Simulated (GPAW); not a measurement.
## Energy mapping worked by hand: 1 ML Fe on Ta(001), 3 substrate layers

Can a spin model with one coupling foretell the energy of a further order of 1 ML Fe on Ta(001), 3 substrate layers?

Program: GPAW 26.7.0. Level of theory: PBE; plane waves with GPAW's PAW setups, scalar-relativistic. Results are calculated unless marked as measured.

## Step 1: The structure

The cell holds 4 atoms: 3 Ta and 1 Fe. Cell: a = 3.303 Å, b = 3.303 Å, c = 18.638 Å, α = 90.0°, β = 90.0°, γ = 90.0°. pseudomorphic film on the substrate's lattice, hard-sphere layer spacings, unrelaxed, 14 A of vacuum. Vacuum lies along c.

## Step 2: The parallel order

All energies count from this run.

order1.py reads:

```python
import json
import numpy as np
from ase import Atoms
from ase.parallel import paropen, parprint
from gpaw import GPAW

atoms = Atoms(['Ta', 'Ta', 'Ta', 'Fe'],
    cell=[[3.30256, 0.0, 0.0],
         [0.0, 3.30256, 0.0],
         [0.0, 0.0, 18.63782]],
    scaled_positions=[[0.0, 0.0, 0.37558],
         [0.5, 0.5, 0.464179],
         [0.0, 0.0, 0.552777],
         [0.5, 0.5, 0.62442]],
    pbc=True,
    magmoms=[0.0, 0.0, 0.0, 2.8])
atoms.calc = GPAW(mode={'name': 'pw', 'ecut': 500},
    xc='PBE',
    kpts={'size': (10, 10, 1), 'gamma': True},
    occupations={'name': 'fermi-dirac', 'width': 0.05},
    convergence={'density': 1e-05, 'energy': 1e-05},
    maxiter=250,
    symmetry={'tolerance': 1e-4},
    txt='order1.txt')
e = atoms.get_potential_energy(force_consistent=True)
res = {'free_energy': e, 'energy_sigma0': atoms.get_potential_energy(), 'fermi_energy': atoms.calc.get_fermi_level()}
res['moments'] = atoms.get_magnetic_moments().tolist()
res['total'] = atoms.get_magnetic_moment()
parprint('site moments (muB):', np.round(res['moments'], 3))
parprint(f"total moment: {res['total']:.3f} muB")
parprint(f'free energy: {e:.6f} eV')
atoms.calc.write('order1.gpw')
with paropen('results.json', 'w') as f:
    json.dump(res, f)
```

Run with:

```bash
OMP_NUM_THREADS=1 mpirun -n 4 gpaw python order1.py > order1.log
```

What it wrote:

```text
site moments (muB): [ 0.023  0.083 -0.324  2.467]
total moment: 2.248 muB
free energy: -35.055348 eV

--- order1.txt ---
Input parameters:
  mode=PW(ecut=500),
  convergence={'density': 1e-05, 'energy': 1e-05},
  kpts=MonkhorstPack(size=(10, 10, 1), gamma=True),
  maxiter=250,
  occupations=Occupations(name='fermi-dirac', width=0.05),
  symmetry=Symmetry(tolerance=0.0001),
  xc=XC(name='PBE')

[...]
|         17 |        -1.571 |     1.000 |        -0.791 |     1.000 |
[...]
|         27 |         2.525 |     0.000 |         2.494 |     0.000 |
|         28 |         2.525 |     0.000 |         2.494 |     0.000 |
|         29 |         3.286 |     0.000 |         3.582 |     0.000 |
|        ... |               |           |               |           |
|         33 |         5.018 |     0.000 |         5.046 |     0.000 |

No gap
No difference between direct/indirect transitions

[key lines of the parts left out:]
Free energy:     -35.055348
Converged in 22 steps
dipole moment: (-23.744473, -23.744473, -0.020609)  # |e|*Ang
Fermi level: 1.226
```

It took 63 s on 4 MPI ranks of Arm Neoverse V2, shared host; peak memory 1.1 GiB; 4.2 min of CPU time.

Spin moment in the augmentation sphere by atom:

```csv
atom,spin moment in the augmentation sphere (μB)
Ta1,0.02
Ta2,0.08
Ta3,-0.32
Fe4,2.47
```

Read from the output:

| Property | Result |
| --- | --- |
| magnetization | 2.248 μB |
| final state | ferromagnetic |

After 22 cycles the largest moment stands at 2.47 μB.

## Step 3: The orders used for the fit

The other orders were run with the same settings, on meshes that hold the same points. Free energies (smearing 0.05 eV, its entropy term included) are divided by the number of Fe atoms; q is in fractions of the reciprocal vectors of the first run's cell.

```csv
order,atoms,mesh,free energy (eV),eV per Fe,largest moment (μB)
F +,4,10×10×1,-35.0553,-35.0553,2.47
"AF q=(0,1/2,0) +-",8,10×5×1,-70.0697,-35.0348,2.36
```

## Step 4: Counting neighbours

With E = −Σ J e_i·e_j over ordered pairs of unit vectors, turning a neighbour from parallel to opposed costs 2J a Fe atom. So an order lies 2 Σ n J over the parallel one, n being the opposed neighbours in each shell.

```csv
shell,distance (Å),neighbours,"opposed in AF q=(0,1/2,0) +-","opposed in AF q=(1/2,1/2,0) +-"
J1,3.30,4,2,4
J2,4.67,4,4,0
```

Only J1 is kept.

## Step 5: Solving

```
2 × 2 × J1 = +20.50 meV    (AF q=(0,1/2,0) +-)
J1 = +5.12 meV
```

## Step 6: The test

The couplings now give the orders that were left out:

```
2 × 4 × (+5.12) = +40.96 meV    (AF q=(1/2,1/2,0) +-)
```

The runs themselves:

```csv
order,atoms,mesh,free energy (eV),eV per Fe,largest moment (μB),over the parallel order (meV),foretold (meV)
"AF q=(1/2,1/2,0) +-",8,5×10×1,-69.9772,-34.9886,2.32,+66.73,+40.96
```

## Step 7: One more shell

The miss asks for the next shell, which takes one more order into the fit and leaves none for a test.

```
2 × 2 × J1 + 2 × 4 × J2 = +20.50 meV    (AF q=(0,1/2,0) +-)
2 × 4 × J1 = +66.73 meV    (AF q=(1/2,1/2,0) +-)
J1 = +8.34 meV
J2 = -1.61 meV
```

## Step 8: Summary of results

* J1 (Fe–Fe at 3.30 Å): 5.12 meV
* largest miss on the orders left out: 26 meV
* J1 with 2 shells: 8.34 meV
* J2 with 2 shells: -1.61 meV

The model misses the order left out by 26 meV, 39 % of the span of the orders, so it fails: these couplings alone don't describe the crystal. With the next shell added the couplings are J1 = +8.34 and J2 = -1.61 meV, untested. The first dropped shell that the test feels is J2 at 4.67 Å. The site moments spread by 5.9 % over the orders. In a metal couplings reach far, and the mesh was not tested. The couplings are effective ones: further shells with opposed neighbours are folded into them or show in the miss. No mean-field temperature is given: it needs a model that holds, an unfrustrated order and couplings in all three dimensions.

[Logs and program files are shortened in this print: banners, set-up blocks, solver, clock and traceback lines can be left out without a mark of their own.]

[Logs are printed without paths, hosts, clocks, repeated set-up lines and the standing remarks that a program may print on its own settings, such as how far it seeks lower states.]

[Hosts, paths, dates, database ids (printed as entryN), source tags and the programs' standing remarks are cut or masked in the printed files.]

[Where a cell is said to come from a database of computed structures, the database is the Materials Project.]
